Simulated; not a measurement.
# FeCo/AlN/Ag: conductance against the thickness of the layer, part 5 of 7

Aim: the conductance of FeCo/AlN/Ag junctions as the barrier thickens. The lower electrode is FeCo B2(001), the upper one Ag fcc(001); the barrier is AlN rock salt(001) (non-polar). In the first transport cell, after relaxation, the nearest pair of electrode and barrier is Co–N at 2.04 Å, along the normal, at the lower face and Ag–N at 2.59 Å, along the normal, at the upper one. All share a net of side 2.859 Å, which strains the lower electrode by +0.7 %, the upper one by -2.6 % and the barrier by -0.7 %, against typed lattice constants near PBE's. The first steps treat the bulk electrodes alone.

PBE DFT, plane waves, PAW files (the session's first sound run).

So far, resistance-area product beyond the leads (Ω um²): step 6 (conductance on a fine mesh, atomic planes in the barrier 2 …) 0.0421.

The structure was built from a prototype and need not be the compound's stable phase.

## 7. Conductance on a fine mesh, atomic planes in the barrier 3, gap between the electrodes 8.74 Å

Level of this step: PBE DFT, plane waves, PAW files; ballistic transmission by layer matching between semi-infinite leads.

System of this step: FeCo/AlN/Ag. The cell holds 29 atoms: 8 Co, 7 Fe, 3 N, 3 Al and 8 Ag. Cell: a = 2.859 Å, b = 2.859 Å, c = 57.319 Å, α = 90.0°, β = 90.0°, γ = 90.0°. Regions: left electrode, 15 atoms (8 Co and 7 Fe); barrier, 6 atoms (3 N and 3 Al); right electrode, 8 atoms (8 Ag). Vacuum lies along c.

Barrier layers are added or taken out in the middle, and the relaxed faces stay.

File input.yaml:

```yaml
crystal:
  lattice:
    - [2.859, 0.0, 0.0]
    - [0.0, 2.859, 0.0]
    - [0.0, 0.0, 57.3187589169]
  atoms:
    - { symbol: Co, position: [0.5, 0.5, 0.1221240678], spin: 1.7 }
    - { symbol: Fe, position: [0.0, 0.0, 0.1467769083], spin: 2.4 }
    - { symbol: Co, position: [0.5, 0.5, 0.1714297488], spin: 1.7 }
    - { symbol: Fe, position: [0.0, 0.0, 0.1960825893], spin: 2.4 }
    - { symbol: Co, position: [0.5, 0.5, 0.2207354298], spin: 1.7 }
    - { symbol: Fe, position: [0.0, 0.0, 0.2453882703], spin: 2.4 }
    - { symbol: Co, position: [0.5, 0.5, 0.2700411109], spin: 1.7 }
    - { symbol: Fe, position: [0.0, 0.0, 0.2946939514], spin: 2.4 }
    - { symbol: Co, position: [0.5, 0.5, 0.3193467919], spin: 1.7 }
    - { symbol: Fe, position: [0.0, 0.0, 0.3439996324], spin: 2.4 }
    - { symbol: Co, position: [0.5, 0.5, 0.3686524729], spin: 1.7 }
    - { symbol: Fe, position: [0.0, 0.0, 0.3933053134], spin: 2.4 }
    - { symbol: Co, position: [0.5, 0.5, 0.4179581539], spin: 1.7 }
    - { symbol: Fe, position: [0.0, 0.0, 0.4426109944], spin: 2.4 }
    - { symbol: Co, position: [0.5, 0.5, 0.4647632233], spin: 1.7 }
    - { symbol: "N", position: [0.5, 0.5, 0.5002925446] }
    - { symbol: Al, position: [0.0, 0.0, 0.4990139187] }
    - { symbol: "N", position: [0.0, 0.0, 0.5358552841] }
    - { symbol: Al, position: [0.5, 0.5, 0.53555583] }
    - { symbol: "N", position: [0.5, 0.5, 0.5719035357] }
    - { symbol: Al, position: [0.0, 0.0, 0.5713218249] }
    - { symbol: Ag, position: [0.5, 0.5, 0.6171760267] }
    - { symbol: Ag, position: [0.0, 0.0, 0.653816669] }
    - { symbol: Ag, position: [0.5, 0.5, 0.6911598796] }
    - { symbol: Ag, position: [0.0, 0.0, 0.7285030901] }
    - { symbol: Ag, position: [0.5, 0.5, 0.7658463006] }
    - { symbol: Ag, position: [0.0, 0.0, 0.8031895111] }
    - { symbol: Ag, position: [0.5, 0.5, 0.8405327217] }
    - { symbol: Ag, position: [0.0, 0.0, 0.8778759322] }
magnetization:
  spin_polarized: true
kpoints:
  mp_grid: { grid: [10, 10, 1] }
scf:
  occupations: { method: fermi_dirac, width: 0.1 }
  max_iter: 150
hamiltonian:
  xc: pbe
output:
  transmission:
    kmesh: [28, 28]
    e_range: [-0.26, 0.27]
    de: 0.0375
    leads: [[6, 8], [25, 26]]
```

Command:

```bash
$ dft run input.yaml --threads 4 --pin off --max-ram 10240MiB --backend cpu --events-out ev --progress --plain --runs-dir out
```

Numbers of over 12 decimals in the logs are rounded to 6 here.

Output:

```text
[...]
Crystal: 29 atoms, lattice volume = 468.517 Å³
Basis set: ecut = 420 eV, 9163 PW (Γ)
Bands: 273, of which v1, the nominal top of the filled ones, is band 212 counted from 1 (211 counted from 0)
Symmetry: 8 space group operations
[...]
k-points: 21 of 100
[...]
Starting moments: Σ|m| = 30.4 μB on 15 of 29 sites
[...]
SCF iter   1: F=—  HF=-135870.868820 eV  |F-HF|=—  |Δ(HF+E_count)|=         —  Δρ=6.58e-2 (↑4.78e-2 ↓6.58e-2)  dr2=2.11e3  dr2_m=4.59e0  M=31.963 μB ∫|m|=32.499 μB  β_m=0.30  ethr=3.10e-3  ⟨swp⟩=7.3  Hψ=48023  notcnv=0  defer=401
[...]
SCF iter  16: F=-135866.372447 eV  HF=-135866.372447 eV  |F-HF|=4.42e-9  |Δ(HF+E_count)|=   3.35e-9  Δρ=5.59e-7 (↑4.33e-7 ↓5.59e-7)  dr2=5.62e-9  dr2_m=2.70e-10  M=33.101 μB ∫|m|=35.211 μB  ethr=2.20e-12  ⟨swp⟩=12.2  Hψ=58432  notcnv=0
SCF 1 converged in 16 iterations: F = -135866.372447 eV  dr2 = 5.62e-9
[...]
transmission: 1032 of 10320 steps passed
transmission: 2064 of 10320 steps passed
[...]
transmission: 10320 of 10320 steps passed
SCF converged after 16 iterations
Magnetization: 33.1014 μB (228.5507 up, 195.4493 down)
Absolute magnetization: 35.2163 μB (∫|ρ↑−ρ↓|, with the PAW one-centre terms)
[...]
Per-site moments (μB) at R_I (Å): [(1.892243, 1.017438), (2.735504, 1.017438), (1.807075, 1.017438), (2.795301, 1.017438), (1.829575, 1.017438), (2.806020, 1.017438), (1.825565, 1.017438), (2.813750, 1.017438), (1.822162, 1.017438), (2.815362, 1.017438), (1.818195, 1.017438), (2.821644, 1.017438), (1.762726, 1.017438), (2.754823, 0.984759), (1.495833, 0.840055), (0.00704917, 0.833765), (-0.00602341, 0.834465), (-0.00 [...]
Free energy (F): -135866.372447 eV
[...]
Internal energy: -135865.961938 eV  (E = F + TS)
E sigma→0 (E₀):  -135866.167192 eV
Entropy (-TS):   -0.410509 eV (-14.155 meV/atom)
Fermi energy:    12.176843 eV
[...]
--- Band table (eV; the first three rows and the last of 42) ---
  k-point 0 ↑: bands = [... 208 lower, 10.3309, 10.3354, 10.3613, 10.3837, 10.5232, 10.5485, 10.5485, 10.5805, ... 57 higher]
  k-point 1 ↑: bands = [... 208 lower, 10.3215, 10.3771, 10.3778, 10.4475, 10.4952, 10.5692, 10.6073, 10.6707, ... 57 higher]
  k-point 2 ↑: bands = [... 208 lower, 10.3368, 10.3702, 10.3919, 10.4291, 10.4776, 10.4905, 10.5875, 10.6324, ... 57 higher]
  k-point 20 ↓: bands = [... 208 lower, 13.3114, 13.3114, 13.3965, 13.5685, 13.6985, 13.7153, 13.7172, 13.7330, ... 57 higher]
--- Transmission ---
  basis      : 69 plane waves across, 43 finite elements along
  points     : 120, standing for a mesh of 28 x 28
[...]
filled         : 57.1 meV under the level at which it is neutral
    channels       : 1.075255e0 up, 7.512755e-1 down
[...]
slowest decay  : 0.0033 /Å at (0.3571, 0.0357)
[...]
filled         : 8.1 meV over the level at which it is neutral
    channels       : 8.890306e-1 up, 8.890306e-1 down
[...]
slowest decay  : 0.1396 /Å at (0.4286, 0.3929)
  junction   : crystal 0 to crystal 1, 16.18 to 42.13 Å
    transmission   : 9.105465e-3 up, 4.885770e-4 down
[...]
resistance     : 2.0913e-1 Ω µm² beyond half of each lead's own
```

Elapsed: 16 min, on 4 threads of Arm Neoverse V1, shared host; peak memory 5.1 GiB; 59 min of CPU time.

Numbers from this step:

```yaml
free_energy: -135866.3724 eV
fermi_energy: 12.18 eV
magnetization: 33.10 μB
transmission_at_the_fermi_level_spin_up: 0.009105
transmission_at_the_fermi_level_spin_down: 4.89e-4
potential_step_in_the_upper_lead: 20.4 meV
junction_conductance: 4.74e12 S/m²
error_estimates_by_source_in_the_log_s_order: 0.4, 0.1, 27.5, 16.8, 0.9 %
resistance_area_product_beyond_the_leads: 0.2091 Ω um²
```

Each spin. Transmission, zone mean against energy, zero at the Fermi level:

| energy (eV) | transmission, up | transmission, down |
| --- | --- | --- |
| -0.260 | 0.0131 | 0.00107 |
| -0.223 | 0.0123 | 5.8e-4 |
| -0.185 | 0.0122 | 2.9e-4 |
| -0.147 | 0.0121 | 2.4e-4 |
| -0.110 | 0.0118 | 2.8e-4 |
| -0.072 | 0.0113 | 3.5e-4 |
| -0.035 | 0.00945 | 4.1e-4 |
| 0.003 | 0.00911 | 4.9e-4 |
| 0.040 | 0.00920 | 6.0e-4 |
| 0.077 | 0.00851 | 7.6e-4 |
| 0.115 | 0.00909 | 9.6e-4 |
| 0.152 | 0.00923 | 0.00112 |
| 0.190 | 0.00939 | 0.00152 |
| 0.228 | 0.00971 | 0.00177 |
| 0.265 | 0.00967 | 0.00226 |

Each spin. The open channels, zone mean by energy, zero at the Fermi level:

| energy (eV) | lower lead, up | upper lead, up | lower lead, down | upper lead, down |
| --- | --- | --- | --- | --- |
| -0.260 | 1.01 | 0.858 | 0.318 | 0.858 |
| -0.223 | 1.03 | 0.858 | 0.323 | 0.858 |
| -0.185 | 1.06 | 0.879 | 0.389 | 0.879 |
| -0.147 | 1.04 | 0.879 | 0.425 | 0.879 |
| -0.110 | 1.08 | 0.879 | 0.496 | 0.879 |
| -0.072 | 1.08 | 0.899 | 0.562 | 0.899 |
| -0.035 | 1.09 | 0.889 | 0.614 | 0.889 |
| 0.003 | 1.08 | 0.889 | 0.751 | 0.889 |
| 0.040 | 1.09 | 0.889 | 0.889 | 0.889 |
| 0.077 | 1.11 | 0.899 | 1.04 | 0.899 |
| 0.115 | 1.13 | 0.899 | 1.21 | 0.899 |
| 0.152 | 1.14 | 0.899 | 1.36 | 0.899 |
| 0.190 | 1.14 | 0.909 | 1.80 | 0.909 |
| 0.228 | 1.17 | 0.920 | 1.96 | 0.920 |
| 0.265 | 1.18 | 0.930 | 2.06 | 0.930 |

Transmission over k1 and k2. At 0.0025 eV from the Fermi level, spin up; zeros and values more than six decades under the largest are shown at that floor.

log10 of the mean of each cell; the least values stand at a floor. Values, 12 rows by 16 columns:
```
-6.7 -4.0 -2.9 -2.8 -3.1 -2.6 -1.9 -1.6 -1.5 -1.7 -2.1 -3.0 -3.0 -2.8 -3.2 -6.7
-6.7 -2.7 -2.2 -2.4 -3.3 -2.4 -1.9 -2.0 -1.8 -1.8 -2.1 -2.8 -2.8 -2.2 -2.3 -3.3
-4.4 -2.7 -2.6 -3.1 -2.7 -2.3 -2.1 -2.2 -2.0 -2.2 -2.1 -2.4 -3.1 -2.8 -2.6 -3.1
-2.0 -3.1 -2.7 -2.3 -2.4 -2.9 -2.9 -2.4 -2.3 -2.6 -3.0 -2.7 -2.3 -2.4 -3.0 -2.7
-1.1 -2.2 -1.9 -2.0 -2.6 -2.6 -1.9 -1.6 -1.6 -1.7 -2.1 -3.1 -2.3 -1.8 -2.1 -1.8
-1.5 -1.9 -1.9 -1.8 -2.8 -2.1 -1.6 -1.4 -1.4 -1.5 -1.8 -2.6 -2.2 -1.8 -2.0 -1.4
-1.4 -2.0 -2.0 -1.9 -2.8 -2.3 -1.7 -1.5 -1.4 -1.5 -1.9 -2.8 -2.4 -1.8 -2.2 -1.5
-1.2 -2.5 -2.2 -2.0 -2.5 -3.0 -2.2 -1.9 -1.8 -2.0 -2.5 -3.1 -2.2 -2.0 -2.4 -2.1
-3.4 -3.1 -3.1 -2.7 -2.5 -2.5 -2.7 -2.8 -2.7 -2.8 -2.6 -2.5 -2.6 -2.9 -3.2 -3.0
-5.2 -2.6 -2.3 -2.7 -3.0 -2.2 -1.9 -1.9 -1.8 -1.9 -2.0 -2.5 -3.2 -2.4 -2.3 -3.0
-6.7 -3.0 -2.3 -2.4 -3.2 -2.8 -2.2 -2.3 -2.1 -2.1 -2.4 -3.2 -2.7 -2.3 -2.5 -3.9
-6.7 -6.7 -3.8 -3.5 -3.5 -1.8 -1.1 -1.6 -1.5 -1.3 -1.2 -3.0 -3.5 -3.5 -4.3 -6.7
```
Columns: k1 (b1) from -0.5 to 0.464; rows upwards: k2 (b2) from -0.5 to 0.464.

Transmission over k1 and k2. At 0.0025 eV from the Fermi level, spin dn.

Ten even steps from '_' (0.00 × 1e-2) to '@' (1.12 × 1e-2), each cell a mean:
```
____________________..::::______::::..__________________
______________________....______....____________________
________________________________________________________
________________________....::....______________________
________________________________________________________
________________________________________________________
__________________________..::..________________________
##..________________________..________________________..
##::..______________________..______________________..::
__....____..______..__________________..______..____....
__________::______--....__________....--______::________
____..____..______..__________________..______..____..__
++::..______________________________________________..::
%%::..______________________..______________________..::
..________________________..::..________________________
________________________________________________________
________________________________________________________
__________________________......________________________
________________________________________________________
________________________________________________________
____________________..::::______::::..__________________
____________________++@@__________@@++__________________
```
Columns: k1 (b1) from -0.5 to 0.464; rows upwards: k2 (b2) from -0.5 to 0.464.

G = 4.7e12 S/m² (1/G = 0.211 Ω µm²), 0.21 times the step before of this kind. The largest error estimate is 28 %, from the mesh across the current. In the worse lead the potential repeats within 25.2 meV, which the program flags as too much for a lead, so G carries that doubt.

## 8. Conductance, 31 atoms

System of this step: FeCo/AlN/Ag. The cell holds 31 atoms: 8 Co, 7 Fe, 4 N, 4 Al and 8 Ag. Its edges and angles: a = 2.859 Å, b = 2.859 Å, c = 59.368 Å, α = 90.0°, β = 90.0°, γ = 90.0°. Regions: left electrode, 15 atoms (8 Co and 7 Fe); barrier, 8 atoms (4 N and 4 Al); right electrode, 8 atoms (8 Ag). Vacuum lies along c.

Barrier layers are added or taken out in the middle, and the relaxed faces stay.

File input.yaml:

```yaml
crystal:
  lattice:
    - [2.859, 0.0, 0.0]
    - [0.0, 2.859, 0.0]
    - [0.0, 0.0, 59.367820409]
  atoms:
    - { symbol: Co, position: [0.5, 0.5, 0.1179089943], spin: 1.7 }
    - { symbol: Fe, position: [0.0, 0.0, 0.1417109499], spin: 2.4 }
    - { symbol: Co, position: [0.5, 0.5, 0.1655129054], spin: 1.7 }
    - { symbol: Fe, position: [0.0, 0.0, 0.1893148609], spin: 2.4 }
    - { symbol: Co, position: [0.5, 0.5, 0.2131168165], spin: 1.7 }
    - { symbol: Fe, position: [0.0, 0.0, 0.236918772], spin: 2.4 }
    - { symbol: Co, position: [0.5, 0.5, 0.2607207276], spin: 1.7 }
    - { symbol: Fe, position: [0.0, 0.0, 0.2845226831], spin: 2.4 }
    - { symbol: Co, position: [0.5, 0.5, 0.3083246386], spin: 1.7 }
    - { symbol: Fe, position: [0.0, 0.0, 0.3321265942], spin: 2.4 }
    - { symbol: Co, position: [0.5, 0.5, 0.3559285497], spin: 1.7 }
    - { symbol: Fe, position: [0.0, 0.0, 0.3797305053], spin: 2.4 }
    - { symbol: Co, position: [0.5, 0.5, 0.4035324608], spin: 1.7 }
    - { symbol: Fe, position: [0.0, 0.0, 0.4273344163], spin: 2.4 }
    - { symbol: Co, position: [0.5, 0.5, 0.4487220681], spin: 1.7 }
    - { symbol: "N", position: [0.5, 0.5, 0.4830251061] }
    - { symbol: Al, position: [0.0, 0.0, 0.4817906115] }
    - { symbol: "N", position: [0.0, 0.0, 0.5173161099] }
    - { symbol: Al, position: [0.5, 0.5, 0.5171155893] }
    - { symbol: "N", position: [0.5, 0.5, 0.5518750917] }
    - { symbol: Al, position: [0.0, 0.0, 0.5515859732] }
    - { symbol: "N", position: [0.0, 0.0, 0.5866791494] }
    - { symbol: Al, position: [0.5, 0.5, 0.5861175162] }
    - { symbol: Ag, position: [0.0, 0.0, 0.6303890747] }
    - { symbol: Ag, position: [0.5, 0.5, 0.6657650769] }
    - { symbol: Ag, position: [0.0, 0.0, 0.7018193984] }
    - { symbol: Ag, position: [0.5, 0.5, 0.7378737198] }
    - { symbol: Ag, position: [0.0, 0.0, 0.7739280413] }
    - { symbol: Ag, position: [0.5, 0.5, 0.8099823627] }
    - { symbol: Ag, position: [0.0, 0.0, 0.8460366842] }
    - { symbol: Ag, position: [0.5, 0.5, 0.8820910057] }
magnetization:
  spin_polarized: true
kpoints:
  mp_grid: { grid: [10, 10, 1] }
scf:
  occupations: { method: fermi_dirac, width: 0.1 }
  max_iter: 150
hamiltonian:
  xc: pbe
output:
  transmission:
    kmesh: [28, 28]
    e_range: [-0.26, 0.27]
    de: 0.0375
    leads: [[6, 8], [27, 28]]
```

Output:

```text
[...]
Crystal: 31 atoms, lattice volume = 485.265 Å³
Basis set: ecut = 420 eV, 9515 PW (Γ)
Bands: 278, of which v1, the nominal top of the filled ones, is band 216 counted from 1 (215 counted from 0)
Symmetry: 8 space group operations
[...]
k-points: 21 of 100
[...]
Starting moments: Σ|m| = 30.4 μB on 15 of 31 sites
[...]
slowest decay  : 0.0033 /Å at (0.3571, 0.0357)
[...]
filled         : 8.1 meV over the level at which it is neutral
    channels       : 8.890306e-1 up, 8.890306e-1 down
[...]
slowest decay  : 0.1397 /Å at (0.4286, 0.3929)
  junction   : crystal 0 to crystal 1, 16.18 to 44.18 Å
    transmission   : 1.413698e-3 up, 1.589204e-4 down
[...]
resistance     : 1.3525e0 Ω µm² beyond half of each lead's own
[key lines of the parts left out:]
SCF converged after 16 iterations
Magnetization: 33.1029 μB (232.5515 up, 199.4485 down)
Free energy (F): -136790.284519 eV
Fermi energy:    12.185998 eV
```

It took 17 min on 4 threads; peak memory 5.3 GiB.

G = 7.4e11 S/m² (1/G = 1.35 Ω µm²), 0.16 times the step before of this kind. The largest error estimate is 21 %, from the mesh across the current. In the worse lead the potential repeats within 25.2 meV, which the program flags as too much for a lead, so G carries that doubt.

[end of part 5 of 7]

[Logs are printed without paths, hosts, clocks, repeated set-up lines and the standing remarks that a program may print on its own settings, such as how far it seeks lower states.]

[Hosts, paths, dates, database ids (printed as entryN), source tags and the programs' standing remarks are cut or masked in the printed files.]
